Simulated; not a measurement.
# Dielectric response of AlAs (110) films, part 2 of 5

Wanted: ε of zincblende AlAs (110) by finite fields on slabs, and the band edges against the vacuum where run.

Plane-wave DFT, PBE, built-in PAW (set soft_1); PAW set soft_1 (the session's first sound run).

So far, gap on the k-mesh (eV): step 2 (relaxation, 10 atoms, units 5) 0.727; step 3 (single point on the relaxed film, 10 atoms, units 5) 0.727.

## 4. Single point, 10 atoms, units 5, field 0.1 V/Å

A sawtooth potential applies the field, turning back in the middle of the vacuum. With the dipole correction the typed value is the field outside the slab. The induced dipole is small, so the SCF threshold is tight.

Input file input.yaml:

```yaml
crystal:
  lattice:
    - [4.00222438, 0.0, 0.0]
    - [0.0, 5.66, 0.0]
    - [0.0, 0.0, 26.004448763]
  atoms:
    - { symbol: Al, position: [0.5, 0.555760477, 0.3617163676] }
    - { symbol: As, position: [0.0, 0.7637430396, 0.3340533323] }
    - { symbol: Al, position: [0.0, -0.0285333576, 0.4182914552] }
    - { symbol: As, position: [0.5, 0.2267202554, 0.4219274779] }
    - { symbol: Al, position: [0.5, 0.4782874304, 0.4999999958] }
    - { symbol: As, position: [0.0, 0.7363317748, 0.5000000069] }
    - { symbol: Al, position: [0.0, -0.0285333563, 0.5817085423] }
    - { symbol: As, position: [0.5, 0.2267202588, 0.5780725249] }
    - { symbol: Al, position: [0.5, 0.5557604605, 0.638283629] }
    - { symbol: As, position: [0.0, 0.7637430173, 0.6659466682] }
kpoints:
  mp_grid: { grid: [8, 6, 1] }
hamiltonian:
  xc: pbe
  pseudopotentials: { kind: paw, paw: { folder: soft_1 } }
scf:
  occupations: { method: fixed }
  convergence: { dr2_threshold: 1.0e-10 }
efield:
  axis: 3
  dipole_correction: true
  ramp_position: 0.9544
  ramp_width: 0.0913
  amplitude: 0.1
output:
  write_potential: true
  write_density: true
  volumetric_format: npy
```

Command:

```
dft run input.yaml --threads 4 --pin off --max-ram 8192MiB --backend cpu --events-out ev --progress --plain --runs-dir out
```

Numbers of over 12 decimals in the logs are rounded to 6 here.

The log of the run:

```text
[...]
Crystal: 10 atoms, lattice volume = 589.068 Å³
Basis set: ecut = 420 eV, 11581 PW (Γ)
Bands: 55, of which v1, the nominal top of the filled ones, is band 45 counted from 1 (44 counted from 0)
Symmetry: 2 space group operations
k-points: 20 of 48 (time reversal used)
[...]
SCF iter   1: F=—  HF=-26972.614832 eV  |F-HF|=—  |Δ(HF+E_count)|=         —  Δρ=2.41e-2  dr2=5.65e0  ethr=3.10e-3  p=0.132 e·Å  D=4.06e-2 V/Å  ΔV_dip=-1.06 eV  dr2_dipole=9.96e-4  V_vac-E_F(+/−)=7.63/6.40 eV  ⟨swp⟩=5.2  Hψ=3721  notcnv=0  defer=150
[...]
SCF iter  14: F=-26971.077088 eV  HF=-26971.077088 eV  |F-HF|=5.82e-11  |Δ(HF+E_count)|=  1.46e-10  Δρ=6.09e-8  dr2=1.38e-11  ethr=1.00e-12  p=0.125 e·Å  D=3.83e-2 V/Å  ΔV_dip=-1.00 eV  dr2_dipole=5.42e-14  V_vac-E_F(+/−)=5.84/4.54 eV  ⟨swp⟩=15.8  Hψ=4141  notcnv=0
SCF 1 converged in 14 iterations: F = -26971.077088 eV  dr2 = 1.38e-11
[...]
SCF converged after 14 iterations
[...]
Free energy (F): -26971.077088 eV
[...]
Internal energy: -26971.077088 eV  (E = F + TS)
E sigma→0 (E₀):  -26971.077088 eV
Fermi energy:    -0.829361 eV
Dipole field:    D = 0.038280 V/Å  (p = 0.124617 e·Å, saw-weighted, corrected)
Work function:   not extracted (applied field tilts the vacuum); planar V_es + V_field profile in the machine report
[...]
--- Band table (eV; the first three rows and the last of 20) ---
  k-point 0: bands = [... 41 lower, -1.3966, -1.2513, -1.1258, -0.8294, 0.7527, 0.9931, 1.3520, 1.7967, ... 6 higher]
  k-point 1: bands = [... 41 lower, -1.4898, -1.2273, -1.2092, -1.0207, 0.8539, 1.3846, 1.4284, 1.8305, ... 6 higher]
  k-point 2: bands = [... 41 lower, -1.4840, -1.4595, -1.4160, -1.2140, 1.0742, 1.4061, 1.6372, 1.7722, ... 6 higher]
  k-point 19: bands = [... 41 lower, -2.3580, -1.9688, -1.3962, -1.3583, 0.7067, 1.5686, 1.9982, 2.4007, ... 6 higher]
```

It took 13 s on 4 threads of AMD EPYC 9R14 (Zen 4), shared host; peak memory 1.5 GiB.

This step gave:

- gap on the k-mesh: 0.7242 eV
- dipole along the normal: 0.1246 e·Å

The dipole is 0.125 e·Å, and the gap on the mesh 0.724 eV.

## 5. Atoms held, 10 atoms, units 5, field -0.1 V/Å

Edit input.yaml of step 4 so:

```diff
@@ -29,3 +29,3 @@
   ramp_width: 0.0913
-  amplitude: 0.1
+  amplitude: -0.1
 output:
```

The log of the run:

```text
[...]
Crystal: 10 atoms, lattice volume = 589.068 Å³
Basis set: ecut = 420 eV, 11581 PW (Γ)
Bands: 55, of which v1, the nominal top of the filled ones, is band 45 counted from 1 (44 counted from 0)
Symmetry: 2 space group operations
k-points: 20 of 48 (time reversal used)
[...]
k-point 0: bands = [... 41 lower, -1.3965, -1.2512, -1.1256, -0.8292, 0.7529, 0.9932, 1.3521, 1.7968, ... 6 higher]
  k-point 1: bands = [... 41 lower, -1.4896, -1.2271, -1.2091, -1.0205, 0.8540, 1.3847, 1.4285, 1.8306, ... 6 higher]
  k-point 2: bands = [... 41 lower, -1.4838, -1.4593, -1.4159, -1.2139, 1.0744, 1.4063, 1.6374, 1.7724, ... 6 higher]
  k-point 19: bands = [... 41 lower, -2.3579, -1.9686, -1.3960, -1.3581, 0.7068, 1.5688, 1.9984, 2.4009, ... 6 higher]
[key lines of the parts left out:]
SCF converged after 14 iterations
Free energy (F): -26971.077088 eV
Fermi energy:    -0.829200 eV
Dipole field:    D = -0.038280 V/Å  (p = -0.124617 e·Å, saw-weighted, corrected)
```

It took 13 s on 4 threads; peak memory 1.5 GiB.

The dipole is -0.125 e·Å, and the gap on the mesh 0.724 eV.

## 6. Response with the atoms held, 10 atoms, units 5

This step: plane-wave DFT, PBE, built-in PAW (set soft_1); response to a field along the normal, atoms held; PAW set soft_1.

The two fields give this film's response with the atoms held: the electronic part.

Numbers from this step:

```
equivalent conductor thickness p/(ε₀AE) : 9.955 Å
distance between the outer atoms        : 8.631 Å
thickness                               : 10.01 Å
inner field over outer field            : 0.09154
local ε in the middle                   : 10.92
```

Local field over the applied field, running mean. From the potentials at -0.1 and 0.1 V/Å; running mean over 2.001 Å, taken twice. Local field over applied field against z:

```
z (Å)  local field over applied field
  4.0                           0.999
  4.5                           0.996
  5.0                           0.988
  5.5                           0.969
  6.0                           0.926
  6.5                           0.847
  7.0                           0.726
  7.5                           0.574
  8.0                           0.411
  8.5                           0.266
  9.0                           0.161
  9.5                           0.102
 10.0                          0.0821
 10.5                          0.0844
 11.0                          0.0920
 11.5                          0.0961
 12.0                          0.0948
 12.5                          0.0914
 13.0                          0.0899
 13.5                          0.0914
 14.0                          0.0948
 14.5                          0.0961
 15.0                          0.0920
 15.5                          0.0845
 16.0                          0.0821
 16.5                           0.102
 17.0                           0.160
 17.5                           0.265
 18.0                           0.410
 18.5                           0.573
 19.0                           0.725
 19.5                           0.846
 20.0                           0.925
 20.5                           0.969
 21.0                           0.988
 21.5                           0.996
```

The induced electron density oscillates, so the rows of the table below give means over windows of 2.02 Å about each position, cut where the curve ends. Its maxima inside the range that stand out by 2 % of the span (Å: e/Å³ per V/Å): 7.7: 0.00305, 9.2: 9.3e-4, 11.6: 8.0e-4, 13.6: 6.2e-4, 15.6: 9.3e-4, 17.0: -6.7e-4. Its minima: 9.0: 6.7e-4, 10.4: -9.3e-4, 12.4: -6.2e-4, 14.4: -8.0e-4, 16.8: -9.3e-4, 18.3: -0.00305.

Electrons, planar mean, per unit field. The induced electron density by z; means over each step:

z (Å), induced electron density (e/Å³ per V/Å) and a bar from the least value:
```
     4.77    0.00005 #################
     6.79    0.00147 ##############################
     8.81    0.00118 ###########################
    10.83   -0.00014 ###############
    12.85    0.00003 #################
    14.87    0.00004 #################
    16.89   -0.00070 ##########
    18.91   -0.00183 
    20.93   -0.00009 ################
```

By hand: between -0.1 and 0.1 V/Å the dipole changes by 0.2492 e·Å, a slope of 1.246 e·Å²/V. A perfect conductor of thickness t has p = ε₀AEt, so t = 180.95 × 1.246 / 22.653 = 9.95 Å (e/ε₀ = 180.95 V·Å, A in Å²).

The induced dipole is that of a conductor 9.95 Å thick.

## 7. Relaxing in the field, 10 atoms, field 0.05 V/Å

This step: plane-wave DFT, PBE, built-in PAW (set soft_1); PAW set soft_1.

Now the atoms may follow the field. A weak field makes forces of meV/Å to tens of meV/Å, so the force tolerance is set well below the usual one.

Edit input.yaml of step 5 so:

```diff
@@ -29,3 +29,6 @@
   ramp_width: 0.0913
-  amplitude: -0.1
+  amplitude: 0.05
+relax:
+  f_tol: 0.0006
+  max_steps: 70
 output:
```

The log of the run:

```text
[...]
Crystal: 10 atoms, lattice volume = 589.068 Å³
Basis set: ecut = 420 eV, 11581 PW (Γ), exchange–correlation on 54×80×360 points (8 copies of the dense FFT grid, shifted against one another)
Bands: 55, of which v1, the nominal top of the filled ones, is band 45 counted from 1 (44 counted from 0)
Symmetry: 2 space group operations
k-points: 20 of 48 (time reversal used)
[...]
SCF iter   1: F=—  HF=-26972.609802 eV  |F-HF|=—  |Δ(HF+E_count)|=         —  Δρ=2.41e-2  dr2=5.65e0  ethr=3.10e-3  p=0.066 e·Å  D=2.03e-2 V/Å  ΔV_dip=-0.53 eV  dr2_dipole=2.46e-4  V_vac-E_F(+/−)=7.34/6.72 eV  ⟨swp⟩=5.2  Hψ=3662  notcnv=0  defer=149
[...]
SCF iter  14: F=-26971.072261 eV  HF=-26971.072261 eV  |F-HF|=5.82e-11  |Δ(HF+E_count)|=  1.02e-10  Δρ=6.02e-8  dr2=1.40e-11  ethr=1.00e-12  p=0.062 e·Å  D=1.91e-2 V/Å  ΔV_dip=-0.50 eV  dr2_dipole=1.43e-13  V_vac-E_F(+/−)=5.53/4.88 eV  ⟨swp⟩=7.0  Hψ=4860  notcnv=0
SCF 1 converged in 14 iterations: F = -26971.072261 eV  dr2 = 1.40e-11
[...]
relax step   1: F+E_penalty+E_count = -26971.07226114 eV  Δ(F+E_penalty+E_count) = +0.000e0 eV  max|allowed force component| = 1.334e-2 eV/Å  Δτ_max = 0.0000 Å  (14 SCF iters, accepted)
[...]
SCF iter   8: F=-26971.072286 eV  HF=-26971.072286 eV  |F-HF|=3.64e-11  |Δ(HF+E_count)|=  7.64e-11  Δρ=6.64e-8  dr2=1.99e-11  ethr=1.00e-12  p=0.063 e·Å  D=1.94e-2 V/Å  ΔV_dip=-0.51 eV  dr2_dipole=8.34e-13  V_vac-E_F(+/−)=5.53/4.89 eV  ⟨swp⟩=7.0  Hψ=4945  notcnv=0
SCF 2 converged in 8 iterations: F = -26971.072286 eV  dr2 = 1.99e-11
relax step   2: F+E_penalty+E_count = -26971.07228554 eV  Δ(F+E_penalty+E_count) = -2.440e-5 eV  max|allowed force component| = 1.796e-3 eV/Å  Δτ_max = 0.0013 Å  (8 SCF iters, accepted)
SCF iter   1: F=—  HF=-26971.072273 eV  |F-HF|=—  |Δ(HF+E_count)|=         —  Δρ=2.53e-5  dr2=3.92e-6  ethr=1.73e-7  p=0.063 e·Å  D=1.94e-2 V/Å  ΔV_dip=-0.51 eV  dr2_dipole=4.11e-8  V_vac-E_F(+/−)=5.53/4.89 eV  ⟨swp⟩=2.1  Hψ=1815  notcnv=0  defer=160
[...]
SCF iter   7: F=-26971.072287 eV  HF=-26971.072287 eV  |F-HF|=1.20e-10  |Δ(HF+E_count)|=  1.82e-10  Δρ=1.03e-7  dr2=5.94e-11  ethr=1.00e-12  p=0.063 e·Å  D=1.95e-2 V/Å  ΔV_dip=-0.51 eV  dr2_dipole=1.89e-12  V_vac-E_F(+/−)=5.53/4.89 eV  ⟨swp⟩=7.0  Hψ=5231  notcnv=0
SCF 3 converged in 7 iterations: F = -26971.072287 eV  dr2 = 5.94e-11
relax step   3: F+E_penalty+E_count = -26971.07228688 eV  Δ(F+E_penalty+E_count) = -1.336e-6 eV  max|allowed force component| = 2.765e-4 eV/Å  Δτ_max = 0.0008 Å  (7 SCF iters, accepted)
NSCF: frozen V_eff on 20 k-points
[...]
SCF converged after 7 iterations
[...]
Free energy (F): -26971.072287 eV
[...]
Internal energy: -26971.072287 eV  (E = F + TS)
E sigma→0 (E₀):  -26971.072287 eV
Fermi energy:    -0.829765 eV
Dipole field:    D = 0.019454 V/Å  (p = 0.063330 e·Å, saw-weighted, corrected)
Work function:   not extracted (applied field tilts the vacuum); planar V_es + V_field profile in the machine report
[...]
--- Forces (eV/Å), atoms counted from 1 ---
  atom   1  Al     0.00000000     0.00004126     0.00008515
  atom   2  As     0.00000000    -0.00004933     0.00017937
  atom   3  Al     0.00000000     0.00008719    -0.00027625
  atom   4  As     0.00000000     0.00018843     0.00003675
  atom   5  Al     0.00000000    -0.00003479    -0.00001650
  atom   6  As     0.00000000    -0.00001343    -0.00005465
  atom   7  Al     0.00000000     0.00001674    -0.00026647
  atom   8  As     0.00000000    -0.00016339     0.00006777
  atom   9  Al     0.00000000    -0.00012182     0.00002548
  atom  10  As     0.00000000     0.00004837     0.00022229
  max |Σ_I F_I| component: 2.93e-6 eV/Å
--- Band table (eV; the first three rows and the last of 20) ---
  k-point 0: bands = [... 41 lower, -1.3954, -1.2522, -1.1252, -0.8298, 0.7542, 0.9950, 1.3515, 1.7979, ... 6 higher]
  k-point 1: bands = [... 41 lower, -1.4894, -1.2276, -1.2083, -1.0217, 0.8554, 1.3966, 1.4190, 1.8299, ... 6 higher]
  k-point 2: bands = [... 41 lower, -1.4832, -1.4519, -1.4255, -1.2148, 1.0761, 1.4069, 1.6423, 1.7680, ... 6 higher]
  k-point 19: bands = [... 41 lower, -2.3578, -1.9683, -1.3860, -1.3689, 0.7081, 1.5681, 1.9989, 2.4042, ... 6 higher]
--- Relaxed structure (3 steps of the walk, 3 accepted, 0 SCFs on fresh bases) ---
  F+E_penalty+E_count = -26971.07228688 eV   max|allowed force component| = 2.765e-4 eV/Å
  atoms:
    - { symbol: Al, position: [0.5, 0.555709, 0.361746] }
    - { symbol: As, position: [0.0, 0.763620, 0.334032] }
    - { symbol: Al, position: [0.0, -0.028521, 0.418296] }
    - { symbol: As, position: [0.5, 0.226690, 0.421916] }
    - { symbol: Al, position: [0.5, 0.478262, 0.500021] }
    - { symbol: As, position: [0.0, 0.736334, 0.499960] }
    - { symbol: Al, position: [0.0, -0.028534, 0.581718] }
    - { symbol: As, position: [0.5, 0.226762, 0.578066] }
    - { symbol: Al, position: [0.5, 0.555809, 0.638319] }
    - { symbol: As, position: [0.0, 0.763869, 0.665926] }
```

The job ended after 24 s (4 threads; peak memory 1.3 GiB; 92 s of CPU time).

No atom moved by 0.005 Å in the relaxation.

Numbers from this step:

```yaml
gap_on_the_k_mesh: 0.7263 eV
dipole_along_the_normal: 0.06333 e·Å
```

The relaxation took 3 steps and lowered the energy by 2.6e-5 eV; the largest force on the free atoms ends at 2.8e-4 eV/Å.

The dipole is 0.0633 e·Å, and the gap on the mesh 0.726 eV.

## 8. Field on, atoms free, 10 atoms, field -0.05 V/Å

The opposite sign, again from the field-free geometry; the difference of the two cancels what relaxes without a field.

Edit input.yaml of step 7 so:

```diff
@@ -29,3 +29,3 @@
   ramp_width: 0.0913
-  amplitude: 0.05
+  amplitude: -0.05
 relax:
```

The log of the run:

```text
[...]
Crystal: 10 atoms, lattice volume = 589.068 Å³
Basis set: ecut = 420 eV, 11581 PW (Γ), exchange–correlation on 54×80×360 points (8 copies of the dense FFT grid, shifted against one another)
Bands: 55, of which v1, the nominal top of the filled ones, is band 45 counted from 1 (44 counted from 0)
Symmetry: 2 space group operations
k-points: 20 of 48 (time reversal used)
[...]
- { symbol: Al, position: [0.0, -0.028534, 0.418282] }
    - { symbol: As, position: [0.5, 0.226762, 0.421934] }
    - { symbol: Al, position: [0.5, 0.478262, 0.499979] }
    - { symbol: As, position: [0.0, 0.736334, 0.500040] }
    - { symbol: Al, position: [0.0, -0.028521, 0.581704] }
    - { symbol: As, position: [0.5, 0.226690, 0.578084] }
    - { symbol: Al, position: [0.5, 0.555709, 0.638254] }
    - { symbol: As, position: [0.0, 0.763620, 0.665968] }
[key lines of the parts left out:]
SCF converged after 7 iterations
Free energy (F): -26971.072287 eV
Fermi energy:    -0.829686 eV
Dipole field:    D = -0.019454 V/Å  (p = -0.063329 e·Å, saw-weighted, corrected)
```

The job ended after 23 s (4 threads; peak memory 1.3 GiB).

Hardly anything moved in the relaxation; the energy changed by under 0.2 meV an atom.

The relaxation took 3 steps and lowered the energy by 2.6e-5 eV; the largest force on the free atoms ends at 2.8e-4 eV/Å.

The dipole is -0.0633 e·Å, and the gap on the mesh 0.726 eV.

## 9. Response with the atoms relaxed, 10 atoms, units 5

This step: plane-wave DFT, PBE, built-in PAW (set soft_1); response to a field along the normal, atoms relaxed; PAW set soft_1.

The two relaxed runs give the static response.

This step gave:

```yaml
equivalent_conductor_thickness_p_eps_0ae: 10.12 Å
inner_field_over_outer_field: 0.08808
local_eps_in_the_middle: 11.35
```

Local field over the applied field, running mean. From the potentials at -0.05 and 0.05 V/Å; running mean over 2.001 Å, taken twice. Local field over applied field against z:

```
z (Å)  local field over applied field
  4.0                           0.999
  4.5                           0.996
  5.0                           0.988
  5.5                           0.968
  6.0                           0.921
  6.5                           0.847
  7.0                           0.732
  7.5                           0.582
  8.0                           0.425
  8.5                           0.259
  9.0                           0.135
  9.5                          0.0666
 10.0                          0.0354
 10.5                          0.0540
 11.0                          0.0758
 11.5                          0.0835
 12.0                          0.0916
 12.5                          0.0893
 13.0                          0.0822
 13.5                          0.0892
 14.0                          0.0916
 14.5                          0.0836
 15.0                          0.0759
 15.5                          0.0542
 16.0                          0.0354
 16.5                          0.0661
 17.0                           0.134
 17.5                           0.257
 18.0                           0.423
 18.5                           0.580
 19.0                           0.730
 19.5                           0.846
 20.0                           0.921
 20.5                           0.967
 21.0                           0.988
 21.5                           0.996
```

The induced dipole is that of a conductor 10.12 Å thick.

(Continued in part 3 of 5.)

[Logs are printed without paths, hosts, clocks, repeated set-up lines and the standing remarks that a program may print on its own settings, such as how far it seeks lower states.]

[Hosts, paths, dates, database ids (printed as entryN), source tags and the programs' standing remarks are cut or masked in the printed files.]

[Maps of the electrostatic potential energy from the program leave out the sawtooth potential of an applied field or a dipole correction, so their vacuum need not be flat; planar profiles and work functions include it.]
